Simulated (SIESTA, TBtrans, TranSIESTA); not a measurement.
# Green-function transport: 2 Cu atoms in an In chain (relaxed at zero bias, lead layers held), part 3 of 5

How does 2 Cu atoms in an In chain (relaxed at zero bias, lead layers held) carry current as the voltage rises? The current runs along the third cell vector; the first and last atoms are layers of the leads.

SIESTA 5.4.2, TranSIESTA 5.4.2 and TBtrans 5.4.2; PBE, numerical atomic orbitals (DZP), PseudoDojo norm-conserving files converted to PSML; Green functions with half-infinite leads (the session's first sound run).

So far. Step 3 (One principal layer of the lead): SIESTA lists orbital radii in bohr. The longest on the lead's atoms, 8.35 bohr, is 4.42 Å, so two such orbitals overlap up to 8.83 Å; the nearest atoms of layers two apart are 11.80 Å apart. The projectors of the pseudopotentials let the Hamiltonian reach a little farther than the overlap. Step 4 (The junction at zero bias): The open region is not held to a fixed charge; it ends 0.0048 electron over neutrality, which is small.

In doubt: a PseudoDojo file used here is known to give poor structures and forces, which bears on pressures, cells, forces and phonons.

### Step 5. Transmission at zero bias

This step: PBE, numerical atomic orbitals (DZP), PseudoDojo norm-conserving files converted to PSML; open system by non-equilibrium Green functions (TBtrans 5.4.2).

With the Hamiltonian fixed, the transmission follows on an energy grid along the real axis; no further self-consistency is needed.

File TBT.fdf:

```
TS.Voltage 0 eV
%block TBT.k
  1 0 0 0.0
  0 1 0 0.0
  0 0 1 0.0
%endblock TBT.k
%block TBT.Contour.line
  from -2.0125 eV to 2.0125 eV
  delta 0.025 eV
  method mid-rule
%endblock TBT.Contour.line
TBT.T.Bulk true
TBT.DOS.Gf true
TBT.T.Eig 3
TBT.Elecs.Eta 0.0001 eV
TBT.DOS.A true
TBT.Current.Orb true
%include DEV.fdf
```

Run with:

```console
OMP_NUM_THREADS=1 mpirun -n 4 tbtrans TBT.fdf > main.tbt0.out
```

The log of the run:

```text
[set-up: chosen lines alone; mixer, timer, moment and ruler lines and repeats of a warning are left out throughout]
                           *  WELCOME TO TBtrans  *
reinit: Reading from file TBT.fdf
reinit: System Label: DEV
tbt: Number of transport k-points = 1
tbt: Electronic temperature (reference)             =  300.0000 K
tbt: No applied bias
tbt:           >> Electrodes <<
tbt: >> Left
tbt:   Chemical shift                               =    0.000000 eV
tbt:   Electronic temperature                       =  300.000000 K
tbt:   Electrode self-energy imaginary Eta          =  0.1000E-03 eV
tbt: >> Right
tbt:   Chemical shift                               =    0.000000 eV
tbt:   Electronic temperature                       =  300.000000 K
tbt:   Electrode self-energy imaginary Eta          =  0.1000E-03 eV
ts:              >> TBtrans contour <<
 Left principal cell is perfect!
 Right principal cell is perfect!
Region (6): [A]-device
  [ 4 -- 9 ]
  [ 1 -- 3 ]
  [ 4 -- 5 ]
  [ 10 -- 12 ]
  [ 8 -- 9 ]
Region (4): [TRI] device region
tbt: [memory] sum of electrode and sparse: 927.016 kB
tbt: Estimated file size of DEV.TBT.nc: 5.299 MB
[...]
Currents (ensure entire Fermi function window):
Left -> Right, V [V] / I [A]:  0.00000     V /  0.00000     A
Left -> Right, V [V] / P [W]:  0.00000     V /  0.00000     W
```

Elapsed: 1.4 s, on 4 MPI ranks of Arm Neoverse V2, shared host; peak memory 0.18 GiB.

Numbers from this step:

* transmission at the Fermi level: 1.114
* open channels of the lead: 2.998
* conductance: 1.109 G₀
* thermopower: -1.002 μV/K

One spin; set to 0 where a lead has no channel. Transmission against energy, zero at the Fermi level:

```
energy (eV)  transmission
     -2.000        0.0725
     -1.800             0
     -1.600             0
     -1.400             0
     -1.200         0.242
     -1.000         0.991
     -0.800         0.999
     -0.600         0.992
     -0.400         0.976
     -0.200         0.952
      0.000          1.11
      0.025          1.11
      0.200          1.10
      0.400          1.08
      0.600          1.06
      0.800          1.03
      1.000          1.00
      1.200         0.961
      1.400         0.917
      1.600         0.873
      1.800         0.834
      2.000         0.799
```

Mulliken DOS an atom, one spin over height of the atomic layer and energy from the Fermi level.

log10 of the mean of each cell in states/eV. Values, 12 rows by 6 columns:
```
-0.2 -0.4 -0.8 -0.8 -0.4 -0.2
-0.3 -0.3 -0.8 -0.8 -0.3 -0.3
-0.5 -0.1 -0.7 -0.7 -0.1 -0.5
-0.8  0.0 -0.7 -0.7  0.0 -0.8
-0.4  0.0 -0.7 -0.7  0.0 -0.4
 0.1  0.1 -0.7 -0.7  0.1  0.1
 0.0 -0.2 -0.8 -0.8 -0.2  0.0
-1.1 -0.9 -0.9 -0.9 -0.9 -1.1
-1.1 -0.8 -0.7 -0.7 -0.8 -1.1
-1.4 -0.9 -0.2 -0.2 -0.9 -1.4
-2.2 -2.1 -1.2 -1.2 -2.1 -2.2
-2.2 -2.1 -1.5 -1.5 -2.1 -2.2
```
Columns: height of the atomic layer (Å) from 10.3 to 23.8 (not evenly spaced); rows upwards: energy from the Fermi level (eV) from -2 to 2.

One spin. The open channels of the lead by energy, zero at the Fermi level:

energy (eV), open channels of the lead and a bar:
```
   -2.000       1.00 ##########
   -1.800       0.00 
   -1.600       0.00 
   -1.400       0.00 
   -1.200       1.00 ##########
   -1.000       1.00 ##########
   -0.800       1.00 ##########
   -0.600       1.00 ##########
   -0.400       1.00 ##########
   -0.200       1.00 ##########
    0.000       3.00 ##############################
    0.200       3.00 ##############################
    0.400       3.00 ##############################
    0.600       3.00 ##############################
    0.800       3.00 ##############################
    1.000       3.00 ##############################
    1.200       3.00 ##############################
    1.400       3.00 ##############################
    1.600       3.00 ##############################
    1.800       3.00 ##############################
    2.000       3.00 ##############################
```

The density of states, device has structure finer than the step of the table below, so its rows give means over 0.1 eV, whole bins alone (the curve runs from -2 to 2 eV). Peaks (eV: height): -1.43: 1.12, -1.18: 2.99, -0.07: 7.06.

One spin; device region. The density of states, device by energy, zero at the Fermi level; means over each step:

```
energy (eV)  density of states, device (states/eV)
       -1.9                                 0.0314
       -1.8                                 4.9e-4
       -1.7                                 6.6e-4
       -1.6                                0.00219
       -1.5                                 0.0339
       -1.4                                  0.294
       -1.3                                  0.549
       -1.2                                   2.65
       -1.1                                   2.09
       -1.0                                   1.24
       -0.9                                  0.932
       -0.8                                  0.801
       -0.7                                  0.732
       -0.6                                  0.689
       -0.5                                  0.661
       -0.4                                  0.640
       -0.3                                  0.624
       -0.2                                   1.04
       -0.1                                   6.45
        0.0                                   6.67
        0.1                                   5.84
        0.2                                   5.05
        0.3                                   4.38
        0.4                                   3.83
        0.5                                   3.39
        0.6                                   3.05
        0.7                                   2.80
        0.8                                   2.63
        0.9                                   2.52
        1.0                                   2.46
        1.1                                   2.44
        1.2                                   2.45
        1.3                                   2.47
        1.4                                   2.50
        1.5                                   2.52
        1.6                                   2.54
        1.7                                   2.55
        1.8                                   2.54
        1.9                                   2.52
```

Table of eigenchannel transmission by energy, zero at the Fermi level:

```
energy (eV)  channel 1  channel 2  channel 3
     -2.000     0.0725    2.2e-12    2.2e-12
     -1.900     3.4e-8    1.7e-12    1.7e-12
     -1.800     4.8e-9    1.5e-12    1.5e-12
     -1.700     1.5e-9    2.0e-12    1.5e-12
     -1.600     2.4e-9    9.3e-11    1.7e-12
     -1.500     6.8e-6    3.2e-11    3.2e-12
     -1.400     1.8e-6    4.5e-11    1.1e-12
     -1.300     5.5e-8     1.2e-9    2.3e-13
     -1.200      0.242    1.1e-11    3.8e-13
     -1.100      0.893    4.4e-13    4.4e-13
     -1.000      0.991    4.5e-13    4.5e-13
     -0.900      0.999    4.4e-13    4.4e-13
     -0.800      0.999    5.9e-13    4.2e-13
     -0.700      0.997    7.9e-13    3.7e-13
     -0.600      0.992    9.4e-13    3.2e-13
     -0.500      0.986    1.0e-12    6.7e-13
     -0.400      0.976    4.4e-12    4.4e-12
     -0.300      0.965    4.8e-11    4.8e-11
     -0.200      0.952     2.8e-9     2.8e-9
     -0.100      0.938     0.0699     0.0699
      0.000      0.923     0.0953     0.0953
      0.100      0.907      0.101      0.101
      0.200      0.891      0.104      0.104
      0.300      0.874      0.108      0.108
      0.400      0.857      0.112      0.112
      0.500      0.839      0.115      0.115
      0.600      0.822      0.119      0.119
      0.700      0.804      0.122      0.122
      0.800      0.787      0.124      0.124
      0.900      0.770      0.125      0.125
      1.000      0.753      0.124      0.124
      1.100      0.737      0.123      0.123
      1.200      0.720      0.120      0.120
      1.300      0.704      0.117      0.117
      1.400      0.688      0.114      0.114
      1.500      0.673      0.111      0.111
      1.600      0.658      0.108      0.108
      1.700      0.643      0.105      0.105
      1.800      0.629      0.102      0.102
      1.900      0.615      0.100      0.100
      2.000      0.602     0.0985     0.0985
```

The conductance is 1.11 G0. The largest eigenchannels at the Fermi level pass 0.92, 0.095 and 0.095. By hand: With G0 = 2e²/h = 77.48 µS, G = 1.11 × 77.48 µS = 86.0 µS, a resistance of 11.6 kΩ. The shot noise follows from the channels: F = ΣT(1 − T)/ΣT = 0.243 / 1.11 = 0.22.

(Continued in part 4 of 5.)

[Logs are printed without paths, hosts, clocks, repeated set-up lines and the standing remarks that a program may print on its own settings, such as how far it seeks lower states.]

[Hosts, paths, dates, database ids (printed as entryN), source tags and the programs' standing remarks are cut or masked in the printed files.]

[The hand estimate by Mott's formula is printed only where it lies within 25 % of the full integral.]
